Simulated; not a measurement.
```
3-layer 2H-MoSe2 (2H stacking) in a perpendicular field
1.0
     3.28101    0.00000    0.00000
    -1.64050    2.84144    0.00000
     0.00000    0.00000   34.15506
Se Mo
6 3
Direct
  0.33333 0.66667 0.26350
  0.33333 0.66667 0.36152
  0.00000 0.00000 0.45100
  0.00000 0.00000 0.54900
  0.33333 0.66667 0.63848
  0.33333 0.66667 0.73650
  0.00000 0.00000 0.31251
  0.33333 0.66667 0.50000
  0.00000 0.00000 0.68749
# method: plane-wave DFT, PBE-D4, built-in PAW (and 3 further levels or steps)
# program: unnamed code
# settings of one run: cutoff 420 eV, 18×18×1 k-mesh, Fermi-Dirac occupations, smearing width 0.02585 eV, 3 layers, stack 3-layer 2H-MoSe2 (2H stacking)
# cost: 11 runs, 9.9 min in all on 4 threads of Intel Xeon Platinum 8488C (Sapphire Rapids), shared host (the runs of this entry)
# notes: The program’s warnings: xc potential rough in thin density. Semilocal functionals give gaps that are too small, and excitons are not included. Spin-orbit coupling is left out, which matters for the bands of elements this heavy.
# gap without field: 0.951 eV
# ionisation energy, upper face: 4.98 eV
# electron affinity, upper face: 4.02 eV
# equivalent conductor thickness, atoms held: 16.9 Å
# equivalent conductor thickness, atoms relaxed: 16.9 Å
```

[Logs are printed without paths, hosts, clocks, repeated set-up lines and the standing remarks that a program may print on its own settings, such as how far it seeks lower states.]

[Hosts, paths, dates, database ids (printed as entryN), source tags and the programs' standing remarks are cut or masked in the printed files.]

[Maps of the electrostatic potential energy from the program leave out the sawtooth potential of an applied field or a dipole correction, so their vacuum need not be flat; planar profiles and work functions include it.]
